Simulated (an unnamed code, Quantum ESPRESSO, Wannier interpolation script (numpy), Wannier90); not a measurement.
# Spin Hall response of 2H PdS2 monolayer

Wanted: a Wannier model of 2H PdS2 monolayer with spin–orbit coupling and its spin Hall conductivity.

Calculated with the unnamed code; PBE, plane waves, spinors with spin–orbit coupling; Wannier interpolation.

## Step 1: Set-up

The cell holds 3 atoms: 1 Pd and 2 S. Cell: a = 3.109 Å, b = 3.109 Å, c = 16.160 Å, α = 90.0°, β = 90.0°, γ = 120.0°. own sheet built from covalent radii, 13 A of vacuum; start for a relaxation. Vacuum lies along c.

 

## Step 2: Coarse relaxation

The built sheet is only a guess, so atoms and in-plane cell are relaxed first, cheaply: no spin–orbit coupling and a coarse mesh. The height of the cell is held.

Input file input.yaml:

```yaml
crystal:
  lattice:
    - [3.10856, 0.0, 0.0]
    - [-1.55428, 2.692092, 0.0]
    - [0.0, 0.0, 16.16]
  atoms:
    - { symbol: Pd, position: [0.0, 0.0, 0.5] }
    - { symbol: S, position: [0.33333333, 0.66666667, 0.59777989] }
    - { symbol: S, position: [0.33333333, 0.66666667, 0.40222011] }
kpoints:
  mp_grid: { grid: [6, 6, 1] }
scf:
  occupations: { method: fermi_dirac, width: 0.05 }
  max_iter: 100
hamiltonian:
  xc: pbe
relax:
  adjacent_minimum: "off"
  f_tol: 0.05
  max_steps: 40
  cell: { fix: [c, alpha, beta] }
```

Run with:

```
$ dft run input.yaml --threads 4 --pin off --max-ram 10240MiB --backend cpu --events-out ev --progress --plain --runs-dir out
```

Numbers of over 12 decimals in the logs are rounded to 6 here.

Log:

```text
Engine: dft, x86_64-unknown-linux-gnu
Pseudopotentials: kind: paw
Pseudopotential: Pd, paw, valence charge 18, recommended cutoff 420 eV (normal), Pd.paw
Pseudopotential: S, paw, valence charge 6, recommended cutoff 420 eV (normal), S.paw
Functional definition: PBE
  parameter kappa = 0.804
  parameter beta = 0.066725
  exchange = pbe_x(kappa = kappa, mu = beta*pi^2/3)
[...]
F+E_penalty+E_count = -8776.77192867 eV   max|allowed force component| = 1.347e-3 eV/Å   (the final SCF, on the basis selected at the relaxed cell)
  cell:  # Å, volume = 213.6816 Å³
    - [3.907487, 0, 0]
    - [-1.953744, 3.383983, 0]
    - [0, 0, 16.16]
  atoms:
    - { symbol: Pd, position: [3.7007434429898743e-17, 3.2895496857430785e-17, 0.500000] }
    - { symbol: S, position: [0.333333, 0.666667, 0.564397] }
    - { symbol: S, position: [0.333333, 0.666667, 0.435603] }
[key lines of the parts left out:]
SCF converged after 6 iterations
Free energy (F): -8776.771929 eV
Fermi energy:    -0.372174 eV
P = ⅓ Tr σ = -0.0035 GPa (-0.035 kbar)
```

Elapsed: 7.5 s, on 4 threads of Intel Xeon Platinum 8488C (Sapphire Rapids), shared host; peak memory 0.51 GiB; 25 s of CPU time.

The steps of the relaxation:

| step | energy less that of the first step (eV) | largest force component (eV/Å) | pressure (GPa) | volume (Å³) |
| --- | --- | --- | --- | --- |
| 1 | 0.0000 | 0.6225 | 4.35 | 135.24 |
| 2 | -0.2567 | 0.1872 | 0.79 | 148.53 |
| 3 | -0.3728 | 0.2180 | -0.13 | 162.63 |
| 4 | -0.3977 | 0.0960 | -0.12 | 170.47 |
| 5 | -0.4036 | 0.0647 | -0.02 | 174.01 |
| 6 | -0.5014 | 0.4427 | -0.10 | 189.35 |
| 7 | -0.4178 | 2.2549 | 0.83 | 205.28 |
| 8 | -0.5275 | 0.7635 | -1.06 | 196.92 |
| 9 | -0.5592 | 0.0715 | -1.06 | 204.81 |
| 10 | -0.5824 | 0.0334 | 0.01 | 198.70 |
| 11 | -0.5826 | 0.0032 | -0.09 | 199.09 |
| 12* | -0.7618 | 0.0063 | 1.20 | 199.09 |
| 13 | -0.8242 | 0.0154 | 0.52 | 206.86 |
| 14 | -0.8397 | 0.1210 | 0.13 | 213.31 |
| 15 | -0.8399 | 0.0853 | -0.07 | 213.78 |
| 16 | -0.8402 | 0.0016 | 0.01 | 213.68 |
| 17* | -0.8408 | 0.0013 | 0.00 | 213.68 |

Relaxation steps marked * repeat the geometry before them on a plane-wave basis chosen anew for their cell, so energy and pressure can jump there. Relaxation step 7 was tried and not accepted.

Forces are held to the 12 operations that the run works with; a distortion that breaks them can't arise in this run.

| cell as run | before | after | change |
| --- | --- | --- | --- |
| a (Å) | 3.109 | 3.907 | +25.7 % |
| b (Å) | 3.109 | 3.907 | +25.7 % |

The atoms that moved most (Å, along periodic axes as changes of fractional coordinates times the final cell, across vacuum about the mean position):

| atom | dx | dy | dz | length |
| --- | --- | --- | --- | --- |
| S3 | 0.000 | 0.000 | 0.539 | 0.539 |
| S2 | 0.000 | 0.000 | -0.539 | 0.539 |

Final coordinates:

```xyz
3
Lattice="3.9075 0.0000 0.0000 -1.9537 3.3840 0.0000 0.0000 0.0000 16.1600" Properties=species:S:1:pos:R:3
Pd    0.0000    0.0000    8.0800
S     0.0000    2.2560    9.1207
S     0.0000    2.2560    7.0393
```

## Step 3: Relaxation

A finer mesh and a tighter force limit carry the relaxation on; a new start also renews the basis for the changed cell.

Input file input.yaml:

```yaml
crystal:
  lattice:
    - [3.9074872616, 0.0, 0.0]
    - [-1.9537436308, 3.3839832335, 0.0]
    - [0.0, 0.0, 16.16]
  atoms:
    - { symbol: Pd, position: [0.0, 0.0, 0.5] }
    - { symbol: S, position: [0.3333333333, 0.6666666667, 0.5643970048] }
    - { symbol: S, position: [0.3333333333, 0.6666666667, 0.4356029952] }
kpoints:
  mp_grid: { grid: [7, 7, 1] }
scf:
  occupations: { method: fermi_dirac, width: 0.05 }
  max_iter: 100
hamiltonian:
  xc: pbe
relax:
  adjacent_minimum: "off"
  f_tol: 0.01
  max_steps: 60
  cell: { fix: [c, alpha, beta] }
```

Log:

```text
[...]
Crystal: 3 atoms, lattice volume = 213.682 Å³
Basis set: ecut = 420 eV, 4207 PW (Γ), exchange–correlation on 54×54×240 points (8 copies of the dense FFT grid, shifted against one another)
Bands: 19, of which v1, the nominal top of the filled ones, is band 15 counted from 1 (14 counted from 0)
Symmetry: 12 space group operations
[...]
k-points: 8 of 49 (time reversal used)
[...]
P = ⅓ Tr σ = -0.0061 GPa (-0.061 kbar)
--- Relaxed structure (1 steps of the walk, 1 accepted, 1 SCFs on fresh bases) ---
[...]
cell:  # Å, volume = 213.6816 Å³
    - [3.907487, 0.0, 0.0]
    - [-1.953744, 3.383983, 0.0]
    - [0.0, 0.0, 16.16]
  atoms:
    - { symbol: Pd, position: [0.0, -2.8783559898885975e-17, 0.500000] }
    - { symbol: S, position: [0.333333, 0.666667, 0.5643970048] }
    - { symbol: S, position: [0.333333, 0.666667, 0.435603] }
[key lines of the parts left out:]
SCF converged after 5 iterations
Free energy (F): -8776.772135 eV
Fermi energy:    -0.382101 eV
```

Wall time 1.2 s (4 threads); peak memory 0.51 GiB.

Little changed from the start: no atom moved by 0.005 Å and no cell edge by 0.1 %.

## Step 4: SCF on spinors

Without spin–orbit coupling the spin Hall conductivity of a non-magnetic crystal vanishes, so the run uses two-component states. It also sets the energy scale for the windows of the Wannier step. A path through the zone is solved too, as a test for the model.

input.yaml, the sections that differ from step 3:

```yaml
kpoints:
  mp_grid: { grid: [6, 6, 1] }
  band_path:
    path:
      - [0.0, 0.0, 0.0]
      - [0.5, 0.0, 0.0]
      - [0.3333333333, 0.3333333333, 0.0]
      - [0.0, 0.0, 0.0]
    npoints: 15
scf:
  occupations: { method: fermi_dirac, width: 0.05 }
  n_extra_bands: 8
  max_iter: 120
magnetization:
  noncollinear: true
  spin_orbit: true
output:
  write_bands: true
  eigenvalues: true
checkpoint:
  write: ck
# crystal, hamiltonian: as in step 3
# relax: removed
```

Log:

```text
[...]
non-collinear run that drives no moment, with spin-orbit: no starting moment large enough to seed its density (crystal.atoms[].spin), no starting occupations that ask for one, no magnetisation constraint and no magnetic field, so the semilocal B_xc is pinned to zero
Crystal: 3 atoms, lattice volume = 213.682 Å³
Basis set: ecut = 420 eV, 4207 PW (Γ)
Bands: 38, of which v1, the nominal top of the filled ones, is band 30 counted from 1 (29 counted from 0)
Symmetry: 12 space group operations + 12 with time reversal
[...]
k-points: 7 of 36 (time reversal used)
Projection manifold: j_resolved (fully-relativistic pseudo-atomic orbitals)
[...]
SCF iter   1: F=—  HF=-8781.615825 eV  |F-HF|=—  |Δ(HF+E_count)|=         —  Δρ=7.99e-2  dr2=2.10e1  dr2_m=0.00e0 (ungated)  ethr=3.10e-3  |M|=0.00e0 ∫|m|=0.00e0 μB  |m|>n=0.0e0 m-floor=0.0e0 τ_xc=0.0e0  β_m=1.00  ⟨swp⟩=14.9  Hψ=1791  notcnv=0
[...]
spin=Noncollinear: LDOS preconditioning applied to the charge; magnetization (m_x, m_y, m_z) channels mix plain (no charge-response kernel on spin).
SCF iter   2: F=—  HF=-8779.279421 eV  |F-HF|=—  |Δ(HF+E_count)|=    2.34e0  Δρ=3.49e-2  dr2=1.26e0  dr2_m=0.00e0 (ungated)  ethr=3.10e-3  |M|=0.00e0 ∫|m|=0.00e0 μB  |m|>n=0.0e0 m-floor=0.0e0 τ_xc=0.0e0  β_m=0.89  ⟨swp⟩=3.4  Hψ=720  notcnv=0  defer=1
[...]
SCF iter   8: F=-8778.850772 eV  HF=-8778.850772 eV  |F-HF|=1.54e-8  |Δ(HF+E_count)|=   5.96e-6  Δρ=1.94e-6  dr2=8.15e-9  dr2_m=0.00e0 (ungated)  ethr=3.33e-10  |M|=0.00e0 ∫|m|=0.00e0 μB  |m|>n=0.0e0 m-floor=0.0e0 τ_xc=0.0e0  ⟨swp⟩=12.9  Hψ=1061  notcnv=0
SCF 1 converged in 8 iterations: F = -8778.850772 eV  dr2 = 8.15e-9
[...]
NSCF: frozen V_eff on 46 k-points
SCF converged after 8 iterations
Magnetization: |M| = 0.0000 μB,  M = (+0.0000, +0.0000, +0.0000) μB
Absolute magnetization: 0.0000 μB (∫|m|)
  site 0: m = (+0.0000, +0.0000, +0.0000) μB, |m| = 0.0000 μB  (R = 1.02 Å)
  site 1: m = (+0.0000, +0.0000, +0.0000) μB, |m| = 0.0000 μB  (R = 0.86 Å)
  site 2: m = (+0.0000, +0.0000, +0.0000) μB, |m| = 0.0000 μB  (R = 0.86 Å)
Free energy (F): -8778.850772 eV
[...]
Internal energy: -8778.843418 eV  (E = F + TS)
E sigma→0 (E₀):  -8778.847095 eV
Entropy (-TS):   -0.007354 eV (-2.451 meV/atom)
Fermi energy:    -0.342936 eV
[...]
--- Band table (eV; the first three rows and the last of 7) ---
  k-point 0: bands = [... 26 lower, -0.4520, -0.4520, -0.3513, -0.3513, -0.3140, -0.3140, 0.6998, 0.6998, ... 4 higher]
  k-point 1: bands = [... 26 lower, -0.9645, -0.9645, -0.8991, -0.8991, -0.1763, -0.1763, 0.9419, 0.9419, ... 4 higher]
  k-point 2: bands = [... 26 lower, -1.8959, -1.8959, -1.6675, -1.6675, 0.2054, 0.2054, 1.4990, 1.4990, ... 4 higher]
  k-point 6: bands = [... 26 lower, -2.9336, -2.8511, -2.5686, -2.1944, 0.1959, 0.2795, 1.9345, 1.9547, ... 4 higher]
```

It took 9.7 s on 4 threads; peak memory 0.96 GiB.

Numbers from this step:

* Fermi energy: -0.3429 eV
* gap, the smaller of mesh and path: 0.018 eV

The run, held to time reversal, converged; its Fermi energy lies at -0.34 eV on this program's zero.

## Step 5: Topological invariants

The run restarts from the converged density, follows the filled states over planes of the zone, and reads parities where the symmetry of the state allows it.

input.yaml, the sections that differ from step 4:

```yaml
kpoints:
  mp_grid: { grid: [6, 6, 1] }
checkpoint:
  read: ck
output:
  topological_invariants: true
# crystal, scf, hamiltonian, magnetization: as in step 4
```

Log:

```text
[...]
Crystal: 3 atoms, lattice volume = 213.682 Å³
Basis set: ecut = 420 eV, 4207 PW (Γ)
Bands: 38, of which v1, the nominal top of the filled ones, is band 30 counted from 1 (29 counted from 0)
Symmetry: 12 space group operations + 12 with time reversal
[...]
k-points: 7 of 36 (time reversal used)
[...]
--- Topological invariants of the lowest 30 bands, as many as the electrons (of this functional, at the state reached) ---
  two sampled axes: the sheet's index is ν = 1
  bands 30 and 31 are separated throughout the plane, as estimated from the states at the SCF's k-points
  smallest direct gap kept (no minimum is searched for): 0.0373 eV, known to 1.0e-4 eV, at k = (0.0000, 0.0000, 0.0000) in reciprocal vectors
  plane       ν
  k3 = 0      1
[key lines of the parts left out:]
Converged-ψ floor refinement (derivative, response, wavefunction or occupation consumer): ⟨swp⟩=6.4  Hψ=1875  notcnv=0
SCF converged after 3 iterations
Magnetization: |M| = 0.0000 μB,  M = (+0.0000, +0.0000, +0.0000) μB
Free energy (F): -8778.850772 eV
Fermi energy:    -0.342906 eV
```

The job ended after 8.6 s (4 threads; peak memory 1.1 GiB).

Planes of the zone:

| normal | place | result |
| --- | --- | --- |
| b3 | centre | ν = 1 |

The Z₂ index is 1: the filled bands are those of a quantum spin Hall system, with protected edge states across the direct gap.

## Step 6: Wannier functions

The dense sums are done on a tight-binding model made from this coarse mesh. The frozen window covers the Fermi energy, where the model has to be best; the outer window reaches high to give the trial orbitals states to project on.

Trial orbitals: Pd 5s, Pd 4d, S 3s and S 3p (28 spinor functions). The windows are counted from the Fermi energy of the run before: outer to 10.8 eV above it, frozen to 1.1 eV.

input.yaml, as its differences from that of step 5:

```diff
@@ -23,2 +23,10 @@
 output:
-  topological_invariants: true
+  wannier:
+    kmesh: [4, 4, 1]
+    projections:
+      - { species: Pd, l: s, shell: 5 }
+      - { species: Pd, l: d, shell: 4 }
+      - { species: S, l: s, shell: 3 }
+      - { species: S, l: p, shell: 3 }
+    seedname: w
+    disentanglement: { window: [-17.16, 10.49], frozen_window: [-17.16, 0.76] }
```

Log:

```text
Pd: the file doesn't list 5s, so it is added from the neutral free atom; the dataset's partial waves leave at most 7.1e-5 of an orbital's norm unspanned inside its sphere
[...]
Crystal: 3 atoms, lattice volume = 213.682 Å³
Basis set: ecut = 420 eV, 4207 PW (Γ)
Bands: 38, of which v1, the nominal top of the filled ones, is band 30 counted from 1 (29 counted from 0)
Symmetry: 12 space group operations + 12 with time reversal
[...]
k-points: 7 of 36 (time reversal used)
Projection manifold: j_resolved (fully-relativistic pseudo-atomic orbitals)
[...]
SCF iter   3: F=-8778.850772 eV  HF=-8778.850772 eV  |F-HF|=3.46e-11  |Δ(HF+E_count)|=   2.30e-9  Δρ=4.04e-7  dr2=3.19e-10  dr2_m=0.00e0 (ungated)  ethr=1.74e-11  |M|=0.00e0 ∫|m|=0.00e0 μB  |m|>n=0.0e0 m-floor=0.0e0 τ_xc=0.0e0  ⟨swp⟩=1.0  Hψ=702  notcnv=0
SCF 1 converged in 3 iterations: F = -8778.850772 eV  dr2 = 3.19e-10
[...]
WARN: eigensolver did not converge (k=0): 2 band(s) unlocked after 20 sweeps at ethr=2.63e-12 eV (storage-precision floor; scheduled 1.00e-12 eV) (lowest unlocked band 36, counted from 0; max residual 1.73e-5 eV among the unlocked bands, 1.73e-5 eV over every band; other slots of this pass that fall short are told together in one closing line; warning suppressed until the next SCF loop or pass starts)
WARN: eigensolver did not converge in 7 slots of this pass, the one above among them; of largest residual over every band (k=4): 4 band(s) unlocked (lowest unlocked band 34, counted from 0; max residual 8.01e-5 eV among the unlocked bands, 8.01e-5 eV over every band); of lowest unlocked band (k=4): band 34
the Wannier pass solved 7 of the 16 points of its mesh, and has the states at the others by symmetry: states obtained by the crystal's operations at points that were solved too leave a residual of 5.36e-13 eV (read by the count's bands and the next), within 1.11e-5 eV
[...]
SCF converged after 3 iterations
Magnetization: |M| = 0.0000 μB,  M = (+0.0000, +0.0000, +0.0000) μB
Absolute magnetization: 0.0000 μB (∫|m|)
  site 0: m = (+0.0000, +0.0000, +0.0000) μB, |m| = 0.0000 μB  (R = 1.02 Å)
  site 1: m = (+0.0000, +0.0000, +0.0000) μB, |m| = 0.0000 μB  (R = 0.86 Å)
  site 2: m = (+0.0000, +0.0000, +0.0000) μB, |m| = 0.0000 μB  (R = 0.86 Å)
Free energy (F): -8778.850772 eV
[...]
Internal energy: -8778.843418 eV  (E = F + TS)
E sigma→0 (E₀):  -8778.847095 eV
Entropy (-TS):   -0.007354 eV (-2.451 meV/atom)
Fermi energy:    -0.342906 eV
[...]
--- Band table (eV; the first three rows and the last of 7) ---
  k-point 0: bands = [... 26 lower, -0.4519, -0.4519, -0.3513, -0.3513, -0.3140, -0.3140, 0.6998, 0.6998, ... 4 higher]
  k-point 1: bands = [... 26 lower, -0.9645, -0.9645, -0.8991, -0.8991, -0.1763, -0.1763, 0.9419, 0.9419, ... 4 higher]
  k-point 2: bands = [... 26 lower, -1.8959, -1.8959, -1.6675, -1.6675, 0.2054, 0.2054, 1.4990, 1.4990, ... 4 higher]
  k-point 6: bands = [... 26 lower, -2.9335, -2.8510, -2.5685, -2.1943, 0.1959, 0.2795, 1.9345, 1.9547, ... 4 higher]
```

Elapsed: 16 s, on 4 threads; peak memory 1.1 GiB.

The run warns that some states missed the solver's threshold; the test on the path below shows whether that reached the model.

The run wrote the overlaps, projections and energies for the next step.

(Continued in part 2 of 2.)

[Logs and program files are shortened in this print: banners, set-up blocks, solver, clock and traceback lines can be left out without a mark of their own.]

[Logs are printed without paths, hosts, clocks, repeated set-up lines and the standing remarks that a program may print on its own settings, such as how far it seeks lower states.]

[Hosts, paths, dates, database ids (printed as entryN), source tags and the programs' standing remarks are cut or masked in the printed files.]

[Where a cell is said to come from a database of computed structures, the database is the Materials Project.]

[Lattice constants of own cells that a recipe calls measured were typed without a cited source.]

[This study's Quantum ESPRESSO runs used version 7.5.]
